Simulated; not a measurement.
# The Cl-SiSi-Cl chair bilayer (AA) between two gates, part 3 of 4

How do the bands of the Cl-SiSi-Cl chair bilayer (AA) follow a displacement field between two gates?

Plane-wave DFT, r2SCAN-D4, built-in PAW (the session's first sound run).

So far, gap along the path (eV): step 3 (gated layer, displacement field 0) 1.45; step 4 (displacement field 1.81 V/nm) 1.11; step 5 (displacement field -1.81 V/nm) 1.11; step 6 (displacement field 3.62 V/nm) 0.703.

## (7) Gated layer, displacement field -3.62 V/nm

The input, input.yaml:

```yaml
crystal:
  lattice:
    - [3.887797223, 0.0, 0.0]
    - [-1.9438986115, 3.3669311599, 0.0]
    - [0.0, 0.0, 55.7133204265]
  atoms:
    - { symbol: Cl, position: [0.6666666667, 0.3333333333, 0.3868015734] }
    - { symbol: Si, position: [0.6666666667, 0.3333333333, 0.4238436371] }
    - { symbol: Si, position: [0.3333333333, 0.6666666667, 0.4369942044] }
    - { symbol: Cl, position: [0.3333333333, 0.6666666667, 0.474043893] }
    - { symbol: Cl, position: [0.6666666667, 0.3333333333, 0.525956107] }
    - { symbol: Si, position: [0.6666666667, 0.3333333333, 0.5630057956] }
    - { symbol: Si, position: [0.3333333333, 0.6666666667, 0.5761563629] }
    - { symbol: Cl, position: [0.3333333333, 0.6666666667, 0.6131984266] }
  periodic: [true, true, false]
  symmetry: { detect: true }
kpoints:
  mp_grid: { grid: [24, 24, 1] }
  band_path:
    path: [[0, 0, 0], [0.5, 0, 0], [0.33333333, 0.33333333, 0], [0, 0, 0]]
    npoints: 16
hamiltonian:
  xc: r2scan
  dispersion: d4
scf:
  occupations: { method: fermi_dirac, width: 0.02585 }
  convergence: { dr2_threshold: 1.0e-10 }
output:
  forces: true
  eigenvalues: true
  dos: { projected: true, e_range: [-3, 3], de: 0.01 }
  write_potential: true
  write_density: true
  volumetric_format: npy
  elf: true
external_charges:
  - { charge: 0, barrier: 10, axis: 3, height: 37.163, sigma: 0.25 }
  - { charge: 0.02618, axis: 3, height: 38.663, sigma: 0.42 }
  - { charge: 0, barrier: 10, axis: 3, height: 18.55, sigma: 0.25 }
  - { charge: -0.02618, axis: 3, height: 17.05, sigma: 0.42 }
```

Command:

```sh
dft run input.yaml --threads 8 --pin off --max-ram 12288MiB --backend cpu --events-out ev --progress --plain --runs-dir out
```

Numbers of over 12 decimals in the logs are rounded to 6 here.

The log of the run:

```text
[...]
Crystal: 8 atoms, lattice volume = 729.284 Å³
Basis set: ecut = 500 eV, 18437 PW (Γ), exchange–correlation on 120×120×1728 points (64 copies of the dense FFT grid, shifted against one another)
Bands: 30, of which v1, the nominal top of the filled ones, is band 22 counted from 1 (21 counted from 0)
Symmetry: 6 space group operations
k-points: 61 of 576 (time reversal used)
[...]
--- Band table (eV; the first three rows and the last of 61) ---
  k-point 0: bands = [... 18 lower, -6.3509, -6.3509, -5.5375, -5.5375, -4.8340, -4.0132, -2.5699, -2.5699, ... 4 higher]
  k-point 1: bands = [... 18 lower, -6.4979, -6.3819, -5.6845, -5.5685, -4.7378, -3.9148, -2.5915, -2.4945, ... 4 higher]
  k-point 2: bands = [... 18 lower, -6.8413, -6.4670, -6.0282, -5.6535, -4.5373, -3.7100, -2.6810, -2.2776, ... 4 higher]
  k-point 60: bands = [... 18 lower, -8.5764, -8.5140, -8.4026, -7.6932, -1.9744, -1.9412, -1.1559, -1.0790, ... 4 higher]
[key lines of the parts left out:]
SCF converged after 18 iterations
Free energy (F): -6897.165505 eV
Fermi energy:    -5.169392 eV
```

Wall time 76 s (8 threads of Arm Neoverse V2, shared host); peak memory 3.7 GiB.

The gap, the smaller of path and mesh, is 0.703 eV.

## (8) Gated layer, displacement field 5.43 V/nm

input.yaml, as its differences from that of step 7:

```diff
@@ -37,4 +37,4 @@
   - { charge: 0, barrier: 10, axis: 3, height: 37.163, sigma: 0.25 }
-  - { charge: 0.02618, axis: 3, height: 38.663, sigma: 0.42 }
+  - { charge: -0.03927, axis: 3, height: 38.663, sigma: 0.42 }
   - { charge: 0, barrier: 10, axis: 3, height: 18.55, sigma: 0.25 }
-  - { charge: -0.02618, axis: 3, height: 17.05, sigma: 0.42 }
+  - { charge: 0.03927, axis: 3, height: 17.05, sigma: 0.42 }
```

The log of the run:

```text
[...]
Crystal: 8 atoms, lattice volume = 729.284 Å³
Basis set: ecut = 500 eV, 18437 PW (Γ), exchange–correlation on 120×120×1728 points (64 copies of the dense FFT grid, shifted against one another)
Bands: 30, of which v1, the nominal top of the filled ones, is band 22 counted from 1 (21 counted from 0)
Symmetry: 6 space group operations
k-points: 61 of 576 (time reversal used)
[...]
--- Band table (eV; the first three rows and the last of 61) ---
  k-point 0: bands = [... 18 lower, -6.5554, -6.5554, -5.3383, -5.3383, -5.0393, -3.8192, -2.7756, -2.7756, ... 4 higher]
  k-point 1: bands = [... 18 lower, -6.7022, -6.5864, -5.4852, -5.3692, -4.9429, -3.7213, -2.7974, -2.7002, ... 4 higher]
  k-point 2: bands = [... 18 lower, -7.0450, -6.6713, -5.8283, -5.4541, -4.7421, -3.5178, -2.8867, -2.4833, ... 4 higher]
  k-point 60: bands = [... 18 lower, -8.6904, -8.4229, -8.1591, -7.4881, -2.1907, -2.1313, -1.2652, -0.9821, ... 4 higher]
[key lines of the parts left out:]
SCF converged after 16 iterations
Free energy (F): -6897.105613 eV
Fermi energy:    -5.172382 eV
```

Elapsed: 80 s, on 8 threads; peak memory 3.7 GiB.

Running mean over a fixed 2.7 Å (it still follows the layers) of the planar mean; beyond a gate it holds the 10 eV model barrier. Electron's electrostatic potential energy less the Fermi level against z:

z (Å), electron's electrostatic potential energy less the Fermi level (eV) and a bar from the least value:
```
        4       12.3 #######################
        6       12.3 #######################
        8       12.3 #######################
       10       12.3 #######################
       12       12.3 #######################
       14       12.3 #######################
       16       12.3 #######################
       18        9.5 ###################
       20        2.6 ###########
       22       -1.6 ######
       24       -6.4 
       26       -1.6 ######
       28        1.4 ##########
       30       -2.3 #####
       32       -5.0 ##
       34        0.7 #########
       36        6.5 ################
       38       15.3 ###########################
       40       18.0 ##############################
       42       18.0 ##############################
       44       18.0 ##############################
       46       18.0 ##############################
       48       18.0 ##############################
       50       18.0 ##############################
```

The gap, the smaller of path and mesh, is 0.299 eV.

## (9) The series together

This step: plane-wave DFT, r2SCAN-D4, built-in PAW; response to a displacement field between two gates.

The potential behind each gate is read from every run and counted from the uncharged case.

Numbers from this step:

```
electrostatic distance between the gates : 10.59 Å
geometric distance between the gates     : 21.61 Å
```

Electron's potential behind the upper gate less behind the lower, less the value without field. The step of the electron's potential energy between the gates by displacement field D/eps0:

```
displacement field D/eps0 (V/nm)  step of the electron's potential energy between the gates (eV)
                           -3.62                                                           -3.83
                           -1.81                                                           -1.92
                            0.00                                                               0
                            1.81                                                            1.92
                            3.62                                                            3.83
                            5.43                                                            5.75
```

The smaller of the gaps on the path and on the k-mesh, counted as 0 under 0.03 eV. The gap by displacement field D/eps0:

```
displacement field D/eps0 (V/nm)  gap (eV)
                           -3.62     0.703
                           -1.81      1.11
                            0.00      1.45
                            1.81      1.11
                            3.62     0.703
                            5.43     0.299
```

By hand: 5.43 V/nm over the 21.61 Å between the sheets would give 11.73 V in vacuum; the run has 5.75 V, as over 10.58 Å.

## (10) Varying the input: basis.ecutrho_ratio = 9

This step: plane-wave DFT, r2SCAN-D4, built-in PAW.

A run with a changed input: it repeats the earlier run at 1.81 V/nm with basis.ecutrho_ratio to 9.

input.yaml, as its differences from that of step 8:

```diff
@@ -30,3 +30,2 @@
   eigenvalues: true
-  dos: { projected: true, e_range: [-3, 3], de: 0.01 }
   write_potential: true
@@ -34,7 +33,8 @@
   volumetric_format: npy
-  elf: true
 external_charges:
   - { charge: 0, barrier: 10, axis: 3, height: 37.163, sigma: 0.25 }
-  - { charge: -0.03927, axis: 3, height: 38.663, sigma: 0.42 }
+  - { charge: -0.01309, axis: 3, height: 38.663, sigma: 0.42 }
   - { charge: 0, barrier: 10, axis: 3, height: 18.55, sigma: 0.25 }
-  - { charge: 0.03927, axis: 3, height: 17.05, sigma: 0.42 }
+  - { charge: 0.01309, axis: 3, height: 17.05, sigma: 0.42 }
+basis:
+  ecutrho_ratio: 9
```

The log of the run:

```text
[...]
Crystal: 8 atoms, lattice volume = 729.284 Å³
Basis set: ecut = 500 eV, 18437 PW (Γ), exchange–correlation on 180×180×2500 points (64 copies of the dense FFT grid, shifted against one another)
Bands: 30, of which v1, the nominal top of the filled ones, is band 22 counted from 1 (21 counted from 0)
Symmetry: 6 space group operations
k-points: 61 of 576 (time reversal used)
[...]
SCF iter   1: F=—  HF=-6897.178843 eV  |F-HF|=—  |Δ(HF+E_count)|=         —  Δρ=3.17e-3  dr2=3.46e-1  dr2_τ=8.12e-2  ethr=1.77e-3  ⟨swp⟩=15.9  Hψ=18404  notcnv=0  defer=24
[...]
SCF iter  12: F=-6897.201455 eV  HF=-6897.201455 eV  |F-HF|=2.46e-10  |Δ(HF+E_count)|=  3.67e-10  Δρ=4.84e-8  dr2=3.19e-11  dr2_τ=2.06e-12  ethr=1.00e-12  ⟨swp⟩=26.0  Hψ=20310  notcnv=0
SCF 1 converged in 12 iterations: F = -6897.201455 eV  dr2 = 3.19e-11
[...]
SCF converged after 12 iterations
Free energy (F): -6897.201455 eV
[...]
Internal energy: -6897.201455 eV  (E = F + TS)
E sigma→0 (E₀):  -6897.201455 eV
Fermi energy:    -5.169258 eV
[...]
--- Forces (eV/Å), atoms and charges each counted from 1 ---
  atom   1  Cl     0.00000000     0.00000000    -0.06588922
  atom   2  Si     0.00000000    -0.00000000     0.07297908
  atom   3  Si     0.00000000     0.00000000     0.06534146
  atom   4  Cl     0.00000000     0.00000000    -0.06568347
  atom   5  Cl    -0.00000000     0.00000000    -0.07021419
  atom   6  Si     0.00000000    -0.00000000     0.07048000
  atom   7  Si     0.00000000     0.00000000     0.06635545
  atom   8  Cl     0.00000000    -0.00000000    -0.07227497
  external charge   1     0.00000000     0.00000000     0.00624150
  external charge   2     0.00000000     0.00000000    -0.00118441
  external charge   3     0.00000000     0.00000000    -0.00733685
  external charge   4     0.00000000     0.00000000     0.00118423
  max |Σ_I F_I| component, the external charges' with the atoms': 1.38e-6 eV/Å
--- Band table (eV; the first three rows and the last of 61) ---
  k-point 0: bands = [... 18 lower, -6.1462, -6.1462, -5.7386, -5.7386, -4.6325, -4.2078, -2.3645, -2.3645, ... 4 higher]
  k-point 1: bands = [... 18 lower, -6.2933, -6.1773, -5.8858, -5.7696, -4.5371, -4.1084, -2.3864, -2.2891, ... 4 higher]
  k-point 2: bands = [... 18 lower, -6.6371, -6.2625, -6.2299, -5.8547, -4.3383, -3.9016, -2.4765, -2.0722, ... 4 higher]
  k-point 60: bands = [... 18 lower, -8.7210, -8.6386, -8.3262, -7.8921, -1.7690, -1.7606, -1.3249, -1.2785, ... 4 higher]
```

Elapsed: 75 s, on 8 threads; peak memory 6.9 GiB.

Numbers from this step:

```yaml
gap_along_the_path: 1.106 eV
smallest_direct_gap_along_the_path: 1.106 eV
gap_the_smaller_of_path_and_mesh: 1.106 eV
potential_beyond_the_upper_barrier_and_gate_less_the_barrier_from_the_fermi_level: 6.128 eV
```

The electronic bands at the labelled points (eV, zero at the Fermi level of the run, which the smearing sets inside the gap):

| point | band 19 | band 20 | band 21 | band 22 | band 23 | band 24 | band 25 | band 26 |
| --- | --- | --- | --- | --- | --- | --- | --- | --- |
| Γ | -0.98 | -0.98 | -0.57 | -0.57 | 0.54 | 0.96 | 2.80 | 2.80 |
| halfway | -3.03 | -2.62 | -1.62 | -1.21 | 1.26 | 1.67 | 2.34 | 2.77 |
| M | -3.60 | -3.50 | -2.00 | -1.59 | 0.89 | 1.29 | 2.94 | 3.19 |
| halfway | -3.58 | -3.52 | -2.69 | -2.27 | 2.52 | 2.92 | 3.18 | 3.38 |
| K | -3.55 | -3.47 | -3.16 | -2.72 | 3.40 | 3.41 | 3.84 | 3.89 |
| halfway | -3.14 | -2.73 | -2.14 | -1.72 | 1.93 | 2.35 | 3.13 | 3.53 |
| Γ | -0.98 | -0.98 | -0.57 | -0.57 | 0.54 | 0.96 | 2.80 | 2.80 |

Force by atom:

| atom | x (eV/Å) | y (eV/Å) | z (eV/Å) | size |
| --- | --- | --- | --- | --- |
| Cl1 | 0.0000 | 0.0000 | -0.0659 | 0.0659 |
| Si2 | 0.0000 | 0.0000 | 0.0730 | 0.0730 |
| Si3 | 0.0000 | 0.0000 | 0.0653 | 0.0653 |
| Cl4 | 0.0000 | 0.0000 | -0.0657 | 0.0657 |
| Cl5 | 0.0000 | 0.0000 | -0.0702 | 0.0702 |
| Si6 | 0.0000 | 0.0000 | 0.0705 | 0.0705 |
| Si7 | 0.0000 | 0.0000 | 0.0664 | 0.0664 |
| Cl8 | 0.0000 | 0.0000 | -0.0723 | 0.0723 |

```
                                                                                quantity  this run  earlier run  difference
                                                                 gap along the path (eV)     1.106        1.106     -2.0e-6
                                                 smallest direct gap along the path (eV)     1.106        1.106     -2.0e-6
                                                                  gap on the k-mesh (eV)     1.106        1.106     -1.9e-6
potential beyond the upper barrier and gate, less the barrier, from the Fermi level (eV)     6.128        6.128           0
```

Nothing in the table moves by 0.01 in its unit.

[end of part 3 of 4]

[Logs are printed without paths, hosts, clocks, repeated set-up lines and the standing remarks that a program may print on its own settings, such as how far it seeks lower states.]

[Hosts, paths, dates, database ids (printed as entryN), source tags and the programs' standing remarks are cut or masked in the printed files.]

[Maps of the electrostatic potential energy from the program leave out the sawtooth potential of an applied field or a dipole correction, so their vacuum need not be flat; planar profiles and work functions include it.]
